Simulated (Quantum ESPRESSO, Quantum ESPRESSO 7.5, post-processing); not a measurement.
## Cr(100), 5 layers: cutoff convergence

Wanted: the cheapest sound input for Cr(100), 5 layers, from a series that sets result against time.

Program: Quantum ESPRESSO 7.5. Level of theory: plane-wave DFT, PBE, SSSP efficiency pseudopotentials. Results are calculated unless marked as measured.

Report form: the programs' logs are mostly left out.

## (1) The structure

The cell holds 5 atoms: 5 Cr. Cell: a = 2.880 Å, b = 2.880 Å, c = 21.760 Å, α = 90.0°, β = 90.0°, γ = 90.0°. It derives from Cr. Vacuum lies along c.

## (2) Ground state: ecutwfc 68 Ry, ecutrho 544 Ry

The first run is the reference of the series.

c0.in

```
&control
  prefix = 'c0'
  outdir = './out'
  pseudo_dir = './pseudo'
  calculation = 'scf'
  tprnfor = .true.
/
&system
  ibrav = 0
  nat = 5
  ntyp = 2
  ecutwfc = 68
  ecutrho = 544
  occupations = 'smearing'
  smearing = 'mv'
  degauss = 0.02
  assume_isolated = 'esm'
  esm_bc = 'bc1'
  nspin = 2
  starting_magnetization(1) = 0.33
  starting_magnetization(2) = -0.33
/
&electrons
  conv_thr = 1e-07
  mixing_beta = 0.4
  electron_maxstep = 120
  mixing_mode = 'local-TF'
/
ATOMIC_SPECIES
  Cr  51.9961  cr_pbe_v1.5.uspp.F.UPF
  Cr2 51.9961  cr_pbe_v1.5.uspp.F.UPF
CELL_PARAMETERS angstrom
  2.88000000000000 0.00000000000000 0.00000000000000
  0.00000000000000 2.88000000000000 0.00000000000000
  0.00000000000000 0.00000000000000 21.76000000000000
ATOMIC_POSITIONS crystal
  Cr  0.000000000000 0.000000000000 -0.132352941176
  Cr2 0.500000000000 0.500000000000 -0.066176470588
  Cr  0.000000000000 0.000000000000 0.000000000000
  Cr2 0.500000000000 0.500000000000 0.066176470588
  Cr  0.000000000000 0.000000000000 0.132352941176
K_POINTS automatic
  8 8 1 0 0 0
```

Command:

```sh
OMP_NUM_THREADS=1 mpirun -n 4 pw.x -nk 4 -in c0.in > c0.out
```

Run time: 6.2 min. Hardware: 4 MPI ranks of Arm Neoverse V1, shared host; peak memory 1.9 GiB; 25 min of CPU time.

Read from the output:

```
free energy                                                    : -11935.4425 eV
Fermi energy                                                   : -3.686 eV
magnetization                                                  : 4.16 μB
absolute magnetization                                         : 11.37 μB
site moments                                                   : 2.683, -1.654, 1.383, -1.654, 2.683 μB
vacuum line at the lower end of the cell, over the Fermi level : 3.686 eV
vacuum line at the upper end of the cell, over the Fermi level : 3.686 eV
```

The potential energy, planar mean oscillates, so the rows of the table below give means over windows of 1.43 Å about each position, cut where the curve ends. Its maxima inside the range that stand out by 2 % of the span (Å: eV): -2.2: -6.96, -0.8: -7.10, 0.8: -7.10, 2.2: -6.96. Its minima: -2.9: -18.1, -1.4: -18.5, 0.0: -18.5, 1.4: -18.5, 2.9: -18.1.

Electrostatic potential energy of an electron; zero at the Fermi level. Potential energy, planar mean against z; means over each step:

```csv
z (Å),"potential energy, planar mean (eV)"
-10.17,3.69
-8.74,3.69
-7.31,3.68
-5.88,3.62
-4.45,2.21
-3.02,-11.4
-1.59,-12.8
-0.16,-12.7
1.27,-12.8
2.70,-12.3
4.13,0.731
5.56,3.55
6.99,3.68
8.42,3.69
9.85,3.69
```

The program's own clock; routines nest. Time by routine:

```csv
routine,wall time (s),calls
PWSCF,370.4,1
electrons,363,1
c_bands,269.6,27
cegterg,243,216
h_psi,158.2,2405
fftw,131.4,74304
vloc_psi,125.4,2405
sum_band,45.21,27
calbec,20.45,2653
mix_rho,17.78,27
add_vuspsi,16.45,2405
v_of_rho,16.36,28
s_psi,16.17,2405
h_psi:calbec,15.87,2405
```

The vacuum levels are read from the outermost 0.7 Å of the cell on either side.

The run needed 27 iterations to bring the estimated error under 1e-07 Ry; the largest force on any atom, held or free, is 0.51 eV/Å. The cell keeps a moment of 4.2 μB; the absolute moment is much larger, so some atoms point against the others, which may be a metastable state.

Inside the slab this potential holds the local part of the pseudopotentials, which can be repulsive at the nuclei; only its value in the vacuum has a meaning of its own.

## (3) Self-consistent run: ecutwfc 56 Ry, ecutrho 448 Ry

c1.in is the input of step 2 with these lines changed:

```diff
@@ -1,3 +1,3 @@
 &control
-  prefix = 'c0'
+  prefix = 'c1'
   outdir = './out'
@@ -11,4 +11,4 @@
   ntyp = 2
-  ecutwfc = 68
-  ecutrho = 544
+  ecutwfc = 56
+  ecutrho = 448
   occupations = 'smearing'
```

Command:

```sh
OMP_NUM_THREADS=1 mpirun -n 4 pw.x -nk 4 -in c1.in > c1.out
```

Elapsed: 5.2 min, on 4 MPI ranks; peak memory 1.4 GiB; 21 min of CPU time.

Read from the output:

| Quantity | Value |
| --- | --- |
| free energy | -11935.4324 eV |
| Fermi energy | -3.688 eV |
| site moments | 2.681, -1.653, 1.383, -1.653, 2.681 μB |
| vacuum line at the lower end of the cell, over the Fermi level | 3.688 eV |
| vacuum line at the upper end of the cell, over the Fermi level | 3.688 eV |

The program's own clock; routines nest. Time by routine:

```csv
routine,wall time (s),calls
PWSCF,309.6,1
electrons,304.5,1
c_bands,209.5,41
cegterg,181.7,328
h_psi,111.2,2546
fftw,87.32,92504
vloc_psi,82.12,2546
sum_band,45.13,41
calbec,19.12,2906
mix_rho,17.17,41
v_of_rho,16.68,42
newd,15.72,42
add_vuspsi,14.59,2546
s_psi,14.34,2546
```

Counted from each run's own zero (the Fermi level), the vacuum level differs from the first run's by +2 meV.

## (4) Self-consistent run: ecutwfc 45 Ry, ecutrho 360 Ry

c2.in is the input of step 3 with these lines changed:

```diff
@@ -1,3 +1,3 @@
 &control
-  prefix = 'c1'
+  prefix = 'c2'
   outdir = './out'
@@ -11,4 +11,4 @@
   ntyp = 2
-  ecutwfc = 56
-  ecutrho = 448
+  ecutwfc = 45
+  ecutrho = 360
   occupations = 'smearing'
```

Command:

```sh
OMP_NUM_THREADS=1 mpirun -n 4 pw.x -nk 4 -in c2.in > c2.out
```

Run time: 2.8 min. Hardware: 4 MPI ranks; peak memory 1.1 GiB.

Numbers from this step:

| Quantity | Value |
| --- | --- |
| free energy | -11935.4209 eV |
| Fermi energy | -3.674 eV |
| absolute magnetization | 11.36 μB |
| site moments | 2.681, -1.651, 1.379, -1.651, 2.681 μB |
| vacuum line at the lower end of the cell, over the Fermi level | 3.674 eV |
| vacuum line at the upper end of the cell, over the Fermi level | 3.674 eV |

The program's own clock; routines nest. Time by routine:

```csv
routine,wall time (s),calls
PWSCF,170.4,1
electrons,166.5,1
c_bands,124.1,24
cegterg,110.8,192
h_psi,70.23,2107
fftw,57.79,64132
vloc_psi,54.91,2107
sum_band,21.05,24
calbec,9.65,2331
mix_rho,7.76,24
add_vuspsi,7.67,2107
s_psi,7.53,2107
h_psi:calbec,7.42,2107
v_of_rho,6.8,25
```

Counted from each run's own zero (the Fermi level), the vacuum level differs from the first run's by -12 meV.

## (5) Self-consistent run: ecutwfc 38 Ry, ecutrho 304 Ry

c3.in is the input of step 4 with these lines changed:

```diff
@@ -1,3 +1,3 @@
 &control
-  prefix = 'c2'
+  prefix = 'c3'
   outdir = './out'
@@ -11,4 +11,4 @@
   ntyp = 2
-  ecutwfc = 45
-  ecutrho = 360
+  ecutwfc = 38
+  ecutrho = 304
   occupations = 'smearing'
```

Command:

```sh
OMP_NUM_THREADS=1 mpirun -n 4 pw.x -nk 4 -in c3.in > c3.out
```

Elapsed: 2.1 min, on 4 MPI ranks; peak memory 0.88 GiB; 8.2 min of CPU time.

Numbers from this step:

- free energy: -11935.4166 eV
- Fermi energy: -3.690 eV
- site moments: 2.682, -1.652, 1.381, -1.652, 2.682 μB
- vacuum line at the lower end of the cell, over the Fermi level: 3.690 eV
- vacuum line at the upper end of the cell, over the Fermi level: 3.690 eV

The program's own clock; routines nest. Time by routine:

```csv
routine,wall time (s),calls
PWSCF,123,1
electrons,119.7,1
c_bands,90.24,20
cegterg,79.57,161
h_psi,52.4,1704
fftw,44.37,54286
vloc_psi,42.3,1704
sum_band,14.4,20
calbec,6.41,1896
mix_rho,6.09,20
add_vuspsi,5.05,1704
s_psi,4.96,1704
h_psi:calbec,4.9,1704
newd,4.57,21
```

Counted from each run's own zero (the Fermi level), the vacuum level differs from the first run's by +4 meV.

## (6) SCF with pw.x: ecutwfc 31 Ry, ecutrho 248 Ry

c4.in is the input of step 5 with these lines changed:

```diff
@@ -1,3 +1,3 @@
 &control
-  prefix = 'c3'
+  prefix = 'c4'
   outdir = './out'
@@ -11,4 +11,4 @@
   ntyp = 2
-  ecutwfc = 38
-  ecutrho = 304
+  ecutwfc = 31
+  ecutrho = 248
   occupations = 'smearing'
```

Command:

```sh
OMP_NUM_THREADS=1 mpirun -n 4 pw.x -nk 4 -in c4.in > c4.out
```

The job ended after 94 s (4 MPI ranks; peak memory 0.67 GiB).

This step gave:

* free energy: -11934.8898 eV
* Fermi energy: -3.683 eV
* magnetization: 4.17 μB
* absolute magnetization: 11.42 μB
* site moments: 2.688, -1.663, 1.393, -1.663, 2.688 μB
* vacuum line at the lower end of the cell, over the Fermi level: 3.683 eV
* vacuum line at the upper end of the cell, over the Fermi level: 3.683 eV

The program's own clock; routines nest. Time by routine:

```csv
routine,wall time (s),calls
PWSCF,93.21,1
electrons,90.99,1
c_bands,66.86,28
cegterg,57.14,224
h_psi,29.28,2199
vloc_psi,19.32,2199
fftw,18.83,72142
sum_band,11.64,28
calbec,6.31,2455
add_vuspsi,4.96,2199
s_psi,4.87,2199
h_psi:calbec,4.82,2199
newd,4.64,29
v_of_rho,4.03,29
```

Counted from each run's own zero (the Fermi level), the vacuum level differs from the first run's by -3 meV.

## (7) Ground state: ecutwfc 25 Ry, ecutrho 200 Ry

c5.in is the input of step 6 with these lines changed:

```diff
@@ -1,3 +1,3 @@
 &control
-  prefix = 'c4'
+  prefix = 'c5'
   outdir = './out'
@@ -11,4 +11,4 @@
   ntyp = 2
-  ecutwfc = 31
-  ecutrho = 248
+  ecutwfc = 25
+  ecutrho = 200
   occupations = 'smearing'
```

Command:

```sh
OMP_NUM_THREADS=1 mpirun -n 4 pw.x -nk 4 -in c5.in > c5.out
```

It took 99 s on 4 MPI ranks; peak memory 0.55 GiB.

Numbers from this step:

* free energy: -11927.5806 eV
* Fermi energy: -3.741 eV
* magnetization: 4.16 μB
* absolute magnetization: 11.47 μB
* site moments: 2.699, -1.678, 1.398, -1.678, 2.699 μB
* vacuum line at the lower end of the cell, over the Fermi level: 3.741 eV
* vacuum line at the upper end of the cell, over the Fermi level: 3.741 eV

The program's own clock; routines nest. Time by routine:

```csv
routine,wall time (s),calls
PWSCF,98.22,1
electrons,96.35,1
c_bands,71.05,37
cegterg,63.76,296
h_psi,40.55,2360
fftw,34.4,85826
vloc_psi,32.17,2360
sum_band,13.63,37
calbec,5.46,2688
newd,4.38,38
add_vuspsi,4.17,2360
s_psi,4.1,2360
cdiaghg,4.07,2352
h_psi:calbec,4.07,2360
```

Counted from each run's own zero (the Fermi level), the vacuum level differs from the first run's by +55 meV.

## (8) Self-consistent run: ecutwfc 20 Ry, ecutrho 160 Ry

c6.in is the input of step 7 with these lines changed:

```diff
@@ -1,3 +1,3 @@
 &control
-  prefix = 'c5'
+  prefix = 'c6'
   outdir = './out'
@@ -11,4 +11,4 @@
   ntyp = 2
-  ecutwfc = 25
-  ecutrho = 200
+  ecutwfc = 20
+  ecutrho = 160
   occupations = 'smearing'
```

Command:

```sh
OMP_NUM_THREADS=1 mpirun -n 4 pw.x -nk 4 -in c6.in > c6.out
```

It took 42 s on 4 MPI ranks; peak memory 0.45 GiB; 2.8 min of CPU time.

This step gave:

```
free energy                                                    : -11884.3023 eV
Fermi energy                                                   : -4.074 eV
magnetization                                                  : 4.44 μB
absolute magnetization                                         : 11.64 μB
site moments                                                   : 2.766, -1.673, 1.508, -1.673, 2.766 μB
slope of the potential below                                   : -0.004425 eV/Å
vacuum line at the lower end of the cell, over the Fermi level : 4.073 eV
slope of the potential above                                   : 0.004425 eV/Å
vacuum line at the upper end of the cell, over the Fermi level : 4.073 eV
```

The program's own clock; routines nest. Time by routine:

```csv
routine,wall time (s),calls
PWSCF,41.83,1
electrons,40.49,1
c_bands,29.82,29
cegterg,25.01,232
h_psi,12.44,1586
fftw,8.1,64146
vloc_psi,8.07,1586
sum_band,5.4,29
calbec,2.91,1850
cdiaghg,2.69,1578
v_of_rho,2.4,30
add_vuspsi,2.17,1586
s_psi,2.14,1586
h_psi:calbec,2.12,1586
```

Counted from each run's own zero (the Fermi level), the vacuum level differs from the first run's by +387 meV.

## (9) The series side by side

All levels:

```csv
level,vacuum level over the Fermi level (eV),its change from the first (meV),energy from the first (meV an atom),SCF iterations,wall time (s),peak memory (GiB),CPU time (s)
"ecutwfc 68 Ry, ecutrho 544 Ry",3.686,0,0,27,371,1.87,1483
"ecutwfc 56 Ry, ecutrho 448 Ry",3.688,2.4,2.033,41,310.1,1.44,1240
"ecutwfc 45 Ry, ecutrho 360 Ry",3.674,-12.1,4.332,24,171,1.08,683.3
"ecutwfc 38 Ry, ecutrho 304 Ry",3.69,4.1,5.188,20,123.5,0.88,493.7
"ecutwfc 31 Ry, ecutrho 248 Ry",3.683,-2.914,110.5,28,93.74,0.67,374.6
"ecutwfc 25 Ry, ecutrho 200 Ry",3.741,54.73,1572,37,98.76,0.55,394.7
"ecutwfc 20 Ry, ecutrho 160 Ry",4.073,386.9,10228,29,42.37,0.45,169.2
```

## (10) Results

```json
{
 "vacuum level over the Fermi level, ecutwfc 68 Ry, ecutrho 544 Ry": "3.686 eV",
 "cheapest step of the main series that, with all steps before it, keeps the vacuum level within 20 meV of the first": "ecutwfc 31 Ry, ecutrho 248 Ry: -3 meV, 6.2 min of CPU time against 25 min",
 "setting with the largest shift of the level": "ecutwfc 20 Ry, ecutrho 160 Ry: +387 meV"
}
```

The cheapest step of the main series that, with all steps before it, keeps the vacuum level within 20 meV of the first is ecutwfc 31 Ry, ecutrho 248 Ry: -3 meV, 6.2 min of CPU time against 25 min. Over the series the energy moves by up to 10228 meV an atom and the vacuum level by up to 387 meV. The times come from a shared host and are rough. Peak memory is sampled during the run and can miss the peak. The geometry is as built, not relaxed.

[Logs are printed without paths, hosts, clocks, repeated set-up lines and the standing remarks that a program may print on its own settings, such as how far it seeks lower states.]

[Hosts, paths, dates, database ids (printed as entryN), source tags and the programs' standing remarks are cut or masked in the printed files.]

[Maps of the electrostatic potential energy from the unnamed code leave out the sawtooth potential of an applied field or a dipole correction, so their vacuum need not be flat; planar profiles and work functions include it.]
